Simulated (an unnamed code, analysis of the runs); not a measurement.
# Scatterers in a linear Zn chain, part 4 of 5

Wanted: T(E), conductance and thermopower of the chain with each of a few defects.

unnamed code; DFT PBE, plane waves, PAW; relaxation of a chain's period (the session's first sound run).

So far, conductance of the junction (G₀): step 5 (transmission, 16 atoms, spin collinear, defect NO placed at …) 0.0537. Also conductance of the lead as this run defines it (G₀): step 3 (the perfect wire) 0.208.

### 6. Relaxing the junction, 14 atoms, spin none, defect two Zn replaced by B, 3 periods apart

This step: DFT PBE, plane waves, PAW; relaxation of a junction in a chain, ends held (unnamed code).

System of this step: linear Zn chain, two Zn replaced by B, 3 periods apart. The cell holds 14 atoms: 12 Zn and 2 B. Cell: a = 7.500 Å, b = 7.500 Å, c = 34.593 Å, α = 90.0°, β = 90.0°, γ = 90.0°. Regions: held atoms, 8 atoms (8 Zn); free atoms, 6 atoms (4 Zn and 2 B). Vacuum lies along a and b. The structure's axis is c.

6 atoms at the defect are free to relax, while 8 stay where the perfect chain has them, so that the ends still repeat as a lead.

File input.yaml:

```yaml
crystal:
  lattice:
    - [7.5, 0.0, 0.0]
    - [0.0, 7.5, 0.0]
    - [0.0, 0.0, 34.5933470535]
  atoms:
    - { symbol: Zn, position: [0.5, 0.5, 0.0] }
    - { symbol: Zn, position: [0.5, 0.5, 0.074253227] }
    - { symbol: Zn, position: [0.5, 0.5, 0.148506454] }
    - { symbol: Zn, position: [0.5, 0.5, 0.222759681] }
    - { symbol: Zn, position: [0.5, 0.5, 0.297012907] }
    - { symbol: Zn, position: [0.5, 0.5, 0.371266134] }
    - { symbol: B, position: [0.5, 0.5, 0.435633067] }
    - { symbol: Zn, position: [0.5, 0.5, 0.5] }
    - { symbol: Zn, position: [0.5, 0.5, 0.574253227] }
    - { symbol: B, position: [0.5, 0.5, 0.63862016] }
    - { symbol: Zn, position: [0.5, 0.5, 0.702987093] }
    - { symbol: Zn, position: [0.5, 0.5, 0.777240319] }
    - { symbol: Zn, position: [0.5, 0.5, 0.851493546] }
    - { symbol: Zn, position: [0.5, 0.5, 0.925746773] }
kpoints:
  mp_grid: { grid: [1, 1, 2] }
scf:
  occupations: { method: fermi_dirac, width: 0.05 }
hamiltonian:
  xc: pbe
relax:
  constraints: [{ sites: [0, 1, 2, 3, 10, 11, 12, 13] }]
  f_tol: 0.03
  max_steps: 40
```

Run with:

```sh
$ dft run input.yaml --threads 4 --pin off --max-ram 8192MiB --backend cpu --events-out ev --progress --plain --runs-dir out
```

Numbers of over 12 decimals in the logs are rounded to 6 here.

The program printed:

```text
Warning: crystal.symmetry: narrowed to the stabiliser of the relax constraints — unitary ops 16 → 8; lowered at sites 4, 5, 10, 11 (the operations that carried what is held of a site onto what its image site leaves free; the constrained walk keeps no symmetry that its constraints do not admit)
[...]
Crystal: 14 atoms, lattice volume = 1945.876 Å³
Basis set: ecut = 420 eV, 38091 PW (Γ), exchange–correlation on 108×108×480 points (8 copies of the dense FFT grid, shifted against one another)
Bands: 90, of which v1, the nominal top of the filled ones, is band 75 counted from 1 (74 counted from 0)
Symmetry: 8 space group operations
k-points: 2
[...]
SCF iter   1: F=—  HF=-40121.272804 eV  |F-HF|=—  |Δ(HF+E_count)|=         —  Δρ=6.51e-3  dr2=1.45e1  ethr=1.77e-3  ⟨swp⟩=16.5  Hψ=1009  notcnv=0
[...]
SCF iter  11: F=-40120.775433 eV  HF=-40120.775458 eV  |F-HF|=2.44e-5  |Δ(HF+E_count)|=   6.58e-6  Δρ=2.94e-5  dr2=2.09e-5  ethr=1.50e-8  ⟨swp⟩=4.0  Hψ=646  notcnv=0
smearing: bands 74 to 75 share 1.903 electrons (they would hold 2.000 with every lower band full and every higher one empty; bands counted from 0; each is filled to between 0.4746 and 0.4768 of a full level; at each k-point the levels lie within 3.7e-10 eV, against a smearing width of 0.0500 eV). The entropy term TS of this state is 0.2176 eV
SCF 1 converged in 11 iterations: F = -40120.775433 eV  dr2 = 2.09e-5
[...]
relax step   1: F+E_penalty+E_count = -40120.77543318 eV  Δ(F+E_penalty+E_count) = +0.000e0 eV  max|allowed force component| = 6.402e-1 eV/Å  Δτ_max = 0.0000 Å  (11 SCF iters, dr2 threshold 2.25e-5 eV, accepted)
[...]
SCF iter  10: F=-40120.905030 eV  HF=-40120.905038 eV  |F-HF|=7.61e-6  |Δ(HF+E_count)|=   1.90e-6  Δρ=1.57e-5  dr2=9.02e-6  ethr=1.71e-8  ⟨swp⟩=4.0  Hψ=533  notcnv=0
smearing: bands 74 to 75 share 2.000 electrons (bands counted from 0; each is filled to between 0.4992 and 0.5008 of a full level; at each k-point the levels lie within 5.6e-11 eV, against a smearing width of 0.0500 eV). The entropy term TS of this state is 0.2188 eV
SCF 2 converged in 10 iterations: F = -40120.905030 eV  dr2 = 9.02e-6
relax step   2: F+E_penalty+E_count = -40120.90503024 eV  Δ(F+E_penalty+E_count) = -1.296e-1 eV  max|allowed force component| = 3.270e-1 eV/Å  Δτ_max = 0.1989 Å  (10 SCF iters, dr2 threshold 2.56e-5 eV, accepted)
[...]
SCF iter  12: F=-40120.964760 eV  HF=-40120.964763 eV  |F-HF|=3.05e-6  |Δ(HF+E_count)|=   5.13e-6  Δρ=8.49e-6  dr2=4.60e-6  ethr=4.45e-9  ⟨swp⟩=2.5  Hψ=731  notcnv=0
[...]
SCF 3 converged in 12 iterations: F = -40120.964760 eV  dr2 = 4.60e-6
[...]
relax step   3: F+E_penalty+E_count = -40120.96475969 eV  Δ(F+E_penalty+E_count) = -5.973e-2 eV  max|allowed force component| = 1.585e-1 eV/Å  Δτ_max = 0.2000 Å  (12 SCF iters, dr2 threshold 6.68e-6 eV, accepted)
[...]
relax step   4: F+E_penalty+E_count = -40120.97434079 eV  Δ(F+E_penalty+E_count) = -9.581e-3 eV  max|allowed force component| = 5.891e-2 eV/Å  Δτ_max = 0.1163 Å  (12 SCF iters, dr2 threshold 5.90e-6 eV, accepted)
SCF iter   1: F=—  HF=-40120.975254 eV  |F-HF|=—  |Δ(HF+E_count)|=         —  Δρ=2.18e-4  dr2=3.33e-3  ethr=4.72e-5  ⟨swp⟩=2.0  Hψ=269  notcnv=0  defer=1
[...]
SCF iter  13: F=-40120.975014 eV  HF=-40120.975014 eV  |F-HF|=5.05e-8  |Δ(HF+E_count)|=   3.47e-9  Δρ=1.13e-6  dr2=5.30e-8  ethr=6.67e-11  ⟨swp⟩=3.0  Hψ=663  notcnv=0
SCF 5 converged in 13 iterations: F = -40120.975014 eV  dr2 = 5.30e-8
relax step   5: F+E_penalty+E_count = -40120.97501400 eV  Δ(F+E_penalty+E_count) = -6.732e-4 eV  max|allowed force component| = 1.524e-2 eV/Å  Δτ_max = 0.0118 Å  (13 SCF iters, accepted)
SCF converged after 13 iterations
Free energy (F): -40120.975014 eV
[...]
Internal energy: -40120.755983 eV  (E = F + TS)
E sigma→0 (E₀):  -40120.865499 eV
Entropy (-TS):   -0.219031 eV (-15.645 meV/atom)
Fermi energy:    -1.619549 eV
[...]
--- Forces (eV/Å), atoms counted from 1 ---
  atom   1  Zn     0.00000000     0.00000000    -0.02181205
  atom   2  Zn    -0.00000000     0.00000000    -0.00935442
  atom   3  Zn    -0.00000000     0.00000000     0.01069088
  atom   4  Zn    -0.00000000     0.00000000     0.72760560
  atom   5  Zn     0.00000000     0.00000000     0.01333963
  atom   6  Zn     0.00000000     0.00000000    -0.01130464
  atom   7  B     -0.00000000     0.00000000     0.00906795
  atom   8  Zn     0.00000000     0.00000000     0.00713829
  atom   9  Zn     0.00000000     0.00000000    -0.01523971
  atom  10  B      0.00000000     0.00000000    -0.00506153
  atom  11  Zn    -0.00000000     0.00000000    -0.19033833
  atom  12  Zn     0.00000000     0.00000000    -0.34102179
  atom  13  Zn     0.00000000     0.00000000    -0.12432254
  atom  14  Zn     0.00000000     0.00000000    -0.04939972
  max |Σ_I F_I| component: 1.24e-5 eV/Å
--- Relaxed structure (5 steps of the walk, 5 accepted, 0 SCFs on fresh bases) ---
  F+E_penalty+E_count = -40120.97501400 eV   max|allowed force component| = 1.524e-2 eV/Å
  atoms:
    - { symbol: Zn, position: [0.5, 0.5, -7.142858229495071e-11] }
    - { symbol: Zn, position: [0.5, 0.5, 0.074253] }
    - { symbol: Zn, position: [0.5, 0.5, 0.148506] }
    - { symbol: Zn, position: [0.5, 0.5, 0.222760] }
    - { symbol: Zn, position: [0.5, 0.5, 0.307639] }
    - { symbol: Zn, position: [0.5, 0.5, 0.386201] }
    - { symbol: B, position: [0.5, 0.5, 0.447815] }
    - { symbol: Zn, position: [0.5, 0.5, 0.508851] }
    - { symbol: Zn, position: [0.5, 0.5, 0.580994] }
    - { symbol: B, position: [0.5, 0.5, 0.641837] }
    - { symbol: Zn, position: [0.5, 0.5, 0.702987] }
    - { symbol: Zn, position: [0.5, 0.5, 0.777240] }
    - { symbol: Zn, position: [0.5, 0.5, 0.851494] }
    - { symbol: Zn, position: [0.5, 0.5, 0.925747] }
```

The job ended after 31 s (4 threads of Arm Neoverse V2, shared host; peak memory 2.3 GiB; 2 min of CPU time).

The steps of the relaxation:

| step | energy less that of the first step (eV) | largest force component (eV/Å) |
| --- | --- | --- |
| 1 | 0.0000 | 0.6402 |
| 2 | -0.1296 | 0.3270 |
| 3 | -0.1893 | 0.1585 |
| 4 | -0.1989 | 0.0589 |
| 5 | -0.1996 | 0.0152 |

The atoms that moved most (Å):

| atom | dx | dy | dz | length |
| --- | --- | --- | --- | --- |
| Zn6 | 0.000 | 0.000 | 0.517 | 0.517 |
| B7 | 0.000 | 0.000 | 0.421 | 0.421 |
| Zn5 | 0.000 | 0.000 | 0.368 | 0.368 |
| Zn8 | 0.000 | 0.000 | 0.306 | 0.306 |
| Zn9 | 0.000 | 0.000 | 0.233 | 0.233 |
| B10 | 0.000 | 0.000 | 0.111 | 0.111 |

This step gave:

| Item | Value |
| --- | --- |
| energy at zero smearing | -40120.8655 eV |

The largest force component on a free atom ends at 0.015 eV/Å, under the limit of 0.03. The first B ends nearest to Zn at 2.11 Å and Zn at 2.13 Å. 1 atom of the wire itself, hydrogen apart, moved by over 0.45 Å, up to 0.52 Å.

### 7. Transmission, 14 atoms, spin none, defect two Zn replaced by B, 3 periods apart

This step: DFT PBE, plane waves, PAW; transmission of a junction in a chain (unnamed code).

The transmission is computed for this geometry, without spin, unlike the transmission run before.

File input.yaml:

```yaml
crystal:
  lattice:
    - [7.5, 0.0, 0.0]
    - [0.0, 7.5, 0.0]
    - [0.0, 0.0, 34.5933470535]
  atoms:
    - { symbol: Zn, position: [0.5, 0.5, -1.0e-10] }
    - { symbol: Zn, position: [0.5, 0.5, 0.0742532269] }
    - { symbol: Zn, position: [0.5, 0.5, 0.1485064539] }
    - { symbol: Zn, position: [0.5, 0.5, 0.2227596809] }
    - { symbol: Zn, position: [0.5, 0.5, 0.3076394411] }
    - { symbol: Zn, position: [0.5, 0.5, 0.3862010578] }
    - { symbol: B, position: [0.5, 0.5, 0.4478152435] }
    - { symbol: Zn, position: [0.5, 0.5, 0.508850629] }
    - { symbol: Zn, position: [0.5, 0.5, 0.5809941679] }
    - { symbol: B, position: [0.5, 0.5, 0.641837467] }
    - { symbol: Zn, position: [0.5, 0.5, 0.7029870929] }
    - { symbol: Zn, position: [0.5, 0.5, 0.7772403194] }
    - { symbol: Zn, position: [0.5, 0.5, 0.8514935459] }
    - { symbol: Zn, position: [0.5, 0.5, 0.9257467729] }
kpoints:
  mp_grid: { grid: [1, 1, 4] }
scf:
  occupations: { method: fermi_dirac, width: 0.05 }
hamiltonian:
  xc: pbe
output:
  transmission:
    e_range: [-2, 2]
    de: 0.035
    kmesh: [1, 1]
    reduced_basis: true
    leads: [[13, 0]]
  dos: { projected: true, e_range: [-4, 3] }
  write_potential: true
  write_density: true
  volumetric_format: npy
```

The program printed:

```text
[...]
Crystal: 14 atoms, lattice volume = 1945.876 Å³
Basis set: ecut = 420 eV, 38091 PW (Γ)
Bands: 90, of which v1, the nominal top of the filled ones, is band 75 counted from 1 (74 counted from 0)
Symmetry: 8 space group operations
[...]
k-points: 3 of 4 (time reversal used)
[...]
SCF iter   1: F=—  HF=-40121.482212 eV  |F-HF|=—  |Δ(HF+E_count)|=         —  Δρ=6.39e-3  dr2=1.53e1  ethr=1.77e-3  ⟨swp⟩=16.0  Hψ=1673  notcnv=0  defer=1
[...]
SCF iter  21: F=-40120.966656 eV  HF=-40120.966656 eV  |F-HF|=2.00e-8  |Δ(HF+E_count)|=   1.05e-8  Δρ=6.12e-7  dr2=3.18e-8  ethr=6.67e-11  ⟨swp⟩=4.0  Hψ=559  notcnv=0
SCF 1 converged in 21 iterations: F = -40120.966656 eV  dr2 = 3.18e-8
[...]
transmission: 44 of 264 steps passed
transmission: 88 of 264 steps passed
[...]
transmission: 264 of 264 steps passed
[...]
Second SCF, for the conductance: iteration 1, dr2 1.401e-2 eV
Second SCF, for the conductance: iteration 2, dr2 2.182e-3 eV
Second SCF, for the conductance: iteration 3, dr2 9.821e-4 eV
Second SCF, for the conductance: iteration 4, dr2 7.919e-4 eV
Second SCF, for the conductance: iteration 5, dr2 4.987e-4 eV
Second SCF, for the conductance: iteration 6, dr2 2.477e-4 eV
Second SCF, for the conductance: iteration 7, dr2 4.960e-5 eV
Second SCF, for the conductance: iteration 8, dr2 2.089e-5 eV
Second SCF, for the conductance: iteration 9, dr2 7.612e-6 eV
Second SCF, for the conductance: iteration 10, dr2 4.357e-6 eV
Second SCF, for the conductance: iteration 11, dr2 2.690e-6 eV
Second SCF, for the conductance: iteration 12, dr2 1.621e-6 eV
Second SCF, for the conductance: iteration 13, dr2 7.273e-7 eV
Second SCF, for the conductance: iteration 14, dr2 5.162e-7 eV
Second SCF, for the conductance: iteration 15, dr2 2.631e-7 eV
Second SCF, for the conductance: iteration 16, dr2 5.401e-8 eV
transmission: 44 of 264 steps passed
transmission: 88 of 264 steps passed
[...]
transmission: 264 of 264 steps passed
SCF converged after 21 iterations
Free energy (F): -40120.966656 eV
[...]
Internal energy: -40120.749897 eV  (E = F + TS)
E sigma→0 (E₀):  -40120.858277 eV
Entropy (-TS):   -0.216758 eV (-15.483 meV/atom)
Fermi energy:    -1.638501 eV
[...]
--- Band table (eV) ---
  k-point 0: bands = [... 71 lower, -2.9168, -2.6773, -1.6463, -1.6463, -1.6305, -1.4957, -1.4957, -1.2873, ... 11 higher]
  k-point 1: bands = [... 71 lower, -3.1375, -2.4579, -1.7460, -1.6462, -1.6462, -1.4962, -1.4962, -1.2863, ... 11 higher]
  k-point 2: bands = [... 71 lower, -3.3509, -2.2679, -1.8986, -1.6461, -1.6461, -1.4966, -1.4966, -1.2853, ... 11 higher]
--- Transmission ---
  basis      : 497 plane waves across, 44 finite elements along
  points     : 1, standing for a mesh of 1 x 1
[...]
filled         : 105.5 meV under the level at which it is neutral
    channels       : 1.000000e0 a spin
[...]
junction   : crystal 0 to crystal 0, -0.59 to 31.44 Å
    transmission   : 7.230990e-1 a spin
    error estimate : 2.361890e-5 a spin from the reduction of the transverse basis, at the most 7.267121e-5 at 1.955000 eV
    conductance    : 8.1788e13 S/m² at 300 K (8.0148e13 on every other energy)
[...]
resistance     : 3.8344e-3 Ω µm² beyond half of each lead's own
```

Run time: 2.4 min. Hardware: 4 threads; peak memory 3.8 GiB.

Numbers from this step:

| Property | Result |
| --- | --- |
| energy at zero smearing | -40120.8583 eV |
| transmission at the energy nearest the Fermi level, one spin | 0.7231 |
| channels at the energy nearest the Fermi level, one spin | 1 |
| step of the lead's Hamiltonian | 117 meV |
| conductance of the junction | 0.5938 G₀ |

The transmission, one spin by energy, zero at the Fermi level:

| energy (eV) | transmission, one spin |
| --- | --- |
| -2.000 | 0.579 |
| -1.895 | 0.647 |
| -1.790 | 0.733 |
| -1.685 | 0.824 |
| -1.615 | 0.876 |
| -1.510 | 0.920 |
| -1.475 | 0.922 |
| -1.405 | 0.905 |
| -1.300 | 0.838 |
| -1.195 | 0.748 |
| -1.090 | 0.658 |
| -0.985 | 0.583 |
| -0.915 | 0.544 |
| -0.810 | 0.500 |
| -0.705 | 0.475 |
| -0.600 | 0.465 |
| -0.495 | 0.471 |
| -0.390 | 0.493 |
| -0.285 | 0.533 |
| -0.215 | 0.571 |
| -0.110 | 0.646 |
| -0.005 | 0.723 |
| 0.100 | 0 |
| 0.205 | 0 |
| 0.310 | 2.7e-4 |
| 0.415 | 2.5e-4 |
| 0.485 | 2.7e-4 |
| 0.590 | 3.5e-4 |
| 0.695 | 5.4e-4 |
| 0.800 | 0.114 |
| 0.905 | 0.174 |
| 1.010 | 0.188 |
| 1.115 | 0.187 |
| 1.185 | 0.184 |
| 1.290 | 0.181 |
| 1.395 | 0.185 |
| 1.500 | 0.204 |
| 1.605 | 0.248 |
| 1.710 | 0.329 |
| 1.815 | 0.437 |
| 1.885 | 0.509 |

Table of open channels of the lead, one spin by energy, zero at the Fermi level:

energy (eV), open channels of the lead, one spin and a bar:
```
    -2.00       1.00 ########
    -1.90       1.00 ########
    -1.79       1.00 ########
    -1.69       1.00 ########
    -1.58       1.00 ########
    -1.48       1.00 ########
    -1.37       1.00 ########
    -1.23       1.00 ########
    -1.12       1.00 ########
    -1.02       1.00 ########
    -0.92       1.00 ########
    -0.81       1.00 ########
    -0.70       1.00 ########
    -0.60       1.00 ########
    -0.49       1.00 ########
    -0.39       1.00 ########
    -0.28       1.00 ########
    -0.18       1.00 ########
    -0.07       1.00 ########
    -0.01       1.00 ########
     0.07       0.00 
     0.17       0.00 
     0.28       2.00 ###############
     0.38       2.00 ###############
     0.48       2.00 ###############
     0.59       2.00 ###############
     0.69       2.00 ###############
     0.80       3.00 ######################
     0.91       3.00 ######################
     1.01       3.00 ######################
     1.11       3.00 ######################
     1.22       3.00 ######################
     1.36       3.00 ######################
     1.47       3.00 ######################
     1.57       3.00 ######################
     1.68       3.00 ######################
     1.78       3.00 ######################
     1.89       3.00 ######################
     1.99       4.00 ##############################
```

Projected DOS an atom over height of the atomic layer and energy from the Fermi level. Layers: Zn Zn Zn Zn Zn B Zn Zn B Zn Zn Zn Zn Zn (hydrogen named only where alone); broadened by a Gaussian of 0.15 eV, since few k-points sample the long cell.

Values in states/eV, 22 rows by 14 columns, each cell a mean:
```
0.12 0.13 0.12 0.13 0.20 0.19 0.01 0.03 0.18 0.09 0.06 0.07 0.09 0.11
0.33 0.35 0.34 0.35 0.54 0.39 0.05 0.09 0.35 0.26 0.19 0.21 0.25 0.29
0.13 0.14 0.14 0.14 0.22 0.16 0.03 0.04 0.21 0.11 0.08 0.09 0.10 0.12
0.01 0.01 0.01 0.01 0.01 0.08 0.00 0.00 0.21 0.01 0.00 0.00 0.01 0.01
0.00 0.00 0.00 0.00 0.02 1.68 0.01 0.01 1.65 0.02 0.00 0.00 0.00 0.00
0.00 0.00 0.00 0.03 0.18 7.23 0.07 0.08 6.83 0.13 0.02 0.01 0.01 0.01
0.01 0.01 0.01 0.07 0.35 5.14 0.08 0.11 4.94 0.23 0.07 0.03 0.02 0.02
0.03 0.03 0.02 0.04 0.14 0.67 0.04 0.04 0.64 0.10 0.03 0.03 0.03 0.03
0.19 0.17 0.13 0.05 0.07 0.30 0.11 0.06 0.41 0.08 0.03 0.08 0.14 0.17
0.29 0.26 0.18 0.06 0.15 0.37 0.14 0.08 0.52 0.15 0.04 0.12 0.21 0.28
0.14 0.14 0.11 0.07 0.10 0.24 0.10 0.08 0.29 0.09 0.07 0.08 0.10 0.13
0.13 0.17 0.17 0.19 0.16 0.43 0.22 0.19 0.47 0.13 0.20 0.13 0.08 0.09
0.17 0.19 0.15 0.16 0.21 0.38 0.23 0.18 0.43 0.16 0.19 0.11 0.08 0.12
0.07 0.18 0.24 0.14 0.10 0.25 0.09 0.13 0.24 0.12 0.10 0.21 0.20 0.09
0.08 0.34 0.47 0.19 0.16 0.34 0.12 0.23 0.32 0.21 0.11 0.42 0.42 0.13
0.08 0.19 0.26 0.14 0.11 0.21 0.09 0.14 0.20 0.13 0.09 0.23 0.22 0.10
0.23 0.07 0.24 0.45 0.07 0.34 0.15 0.15 0.33 0.07 0.32 0.18 0.09 0.28
0.30 0.13 0.36 0.57 0.13 0.42 0.22 0.23 0.42 0.12 0.42 0.27 0.14 0.38
0.21 0.25 0.29 0.63 0.15 0.45 0.32 0.20 0.38 0.21 0.32 0.25 0.22 0.30
0.23 0.27 0.33 0.66 0.19 0.41 0.35 0.29 0.38 0.26 0.30 0.28 0.23 0.30
0.35 0.21 0.41 0.70 0.29 0.33 0.28 0.55 0.51 0.39 0.26 0.35 0.28 0.25
0.36 0.23 0.41 0.66 0.52 0.43 0.47 0.45 0.40 0.36 0.37 0.28 0.35 0.23
```
Columns: height of the atomic layer (Å) from 2.57 to 34.6 (not evenly spaced); rows upwards: energy from the Fermi level (eV) from -3.98 to 1.47.

The conductance is 0.594 G₀, with 1 channel a spin open in the lead; the transmission at the nearest energy alone would give 0.723 G₀, so T(E) varies within the thermal window. The lead's Hamiltonian steps by 117.0 meV, which the program calls too much for a lead. The largest term of the program's error estimate is 150 %.

### 8. Landauer integrals

This step: Landauer integrals over the computed T(E), interpolated linearly between its energies (analysis of the runs above).

Conductance and thermopower are moments of T(E) over the thermal window; sliding the window along E stands for a gate that leaves T(E) rigid.

Numbers from this step:

| Quantity | Value |
| --- | --- |
| conductance at 300 K, interpolated from T(E) | 0.5981 G₀ |
| thermopower at 300 K | 39.70 μV/K |
| Lorenz number over L0 | 0.6111 |

T(E) held rigid; rough near sharp steps of T(E). The conductance at 300 K by shift of the leads' level:

| shift of the leads' level (eV) | conductance at 300 K (G₀) |
| --- | --- |
| -1.65 | 0.849 |
| -1.55 | 0.904 |
| -1.50 | 0.915 |
| -1.40 | 0.897 |
| -1.35 | 0.871 |
| -1.25 | 0.795 |
| -1.20 | 0.752 |
| -1.10 | 0.667 |
| -1.05 | 0.629 |
| -0.95 | 0.564 |
| -0.90 | 0.538 |
| -0.80 | 0.499 |
| -0.75 | 0.485 |
| -0.65 | 0.469 |
| -0.60 | 0.467 |
| -0.50 | 0.472 |
| -0.45 | 0.480 |
| -0.35 | 0.508 |
| -0.30 | 0.528 |
| -0.20 | 0.583 |
| -0.15 | 0.616 |
| -0.05 | 0.669 |
| 0.00 | 0.598 |
| 0.10 | 0.0840 |
| 0.15 | 0.0138 |
| 0.75 | 0.0502 |
| 0.80 | 0.103 |
| 0.90 | 0.167 |
| 0.95 | 0.180 |
| 1.05 | 0.188 |
| 1.10 | 0.187 |
| 1.20 | 0.184 |
| 1.25 | 0.182 |
| 1.35 | 0.184 |
| 1.40 | 0.188 |
| 1.50 | 0.207 |
| 1.55 | 0.224 |
| 1.65 | 0.282 |

T(E) held rigid; rough near sharp steps of T(E). Table of thermopower at 300 K by shift of the leads' level:

| shift of the leads' level (eV) | thermopower at 300 K (μV/K) |
| --- | --- |
| -1.65 | -6.15 |
| -1.55 | -2.73 |
| -1.45 | 1.40 |
| -1.35 | 5.17 |
| -1.25 | 7.72 |
| -1.15 | 8.75 |
| -1.05 | 8.47 |
| -0.95 | 7.30 |
| -0.90 | 6.49 |
| -0.80 | 4.59 |
| -0.70 | 2.48 |
| -0.60 | 0.270 |
| -0.50 | -1.96 |
| -0.40 | -4.16 |
| -0.30 | -6.24 |
| -0.20 | -7.88 |
| -0.10 | -5.65 |
| 0.00 | 39.7 |
| 0.10 | 258 |
| 0.70 | -247 |
| 0.80 | -66.2 |
| 0.90 | -15.9 |
| 0.95 | -7.52 |
| 1.05 | -0.500 |
| 1.15 | 1.29 |
| 1.25 | 0.610 |
| 1.35 | -2.11 |
| 1.45 | -7.15 |
| 1.55 | -13.9 |
| 1.65 | -19.2 |

The two levels move by half the bias each and T(E) is held rigid. Current from the zero-bias T(E) against bias:

| bias (V) | current from the zero-bias T(E) (μA) |
| --- | --- |
| 0.000 | 0 |
| 0.100 | 4.36 |
| 0.200 | 7.67 |
| 0.300 | 10.3 |
| 0.400 | 12.6 |
| 0.500 | 14.8 |
| 0.600 | 16.9 |
| 0.700 | 18.9 |
| 0.800 | 20.9 |
| 0.900 | 22.7 |
| 1.000 | 24.6 |
| 1.100 | 26.4 |
| 1.200 | 28.2 |
| 1.300 | 30.0 |
| 1.400 | 31.9 |
| 1.500 | 33.9 |
| 1.600 | 36.1 |
| 1.700 | 38.5 |
| 1.800 | 41.2 |
| 1.900 | 44.0 |
| 2.000 | 46.9 |

The thermopower is 39.7 μV/K. The Lorenz ratio is 0.61, where the Wiedemann-Franz law gives 1. Moving the level by up to 0.1 eV either way gives -5.7 to 258 μV/K.

[end of part 4 of 5]

[Logs are printed without paths, hosts, clocks, repeated set-up lines and the standing remarks that a program may print on its own settings, such as how far it seeks lower states.]

[Hosts, paths, dates, database ids (printed as entryN), source tags and the programs' standing remarks are cut or masked in the printed files.]
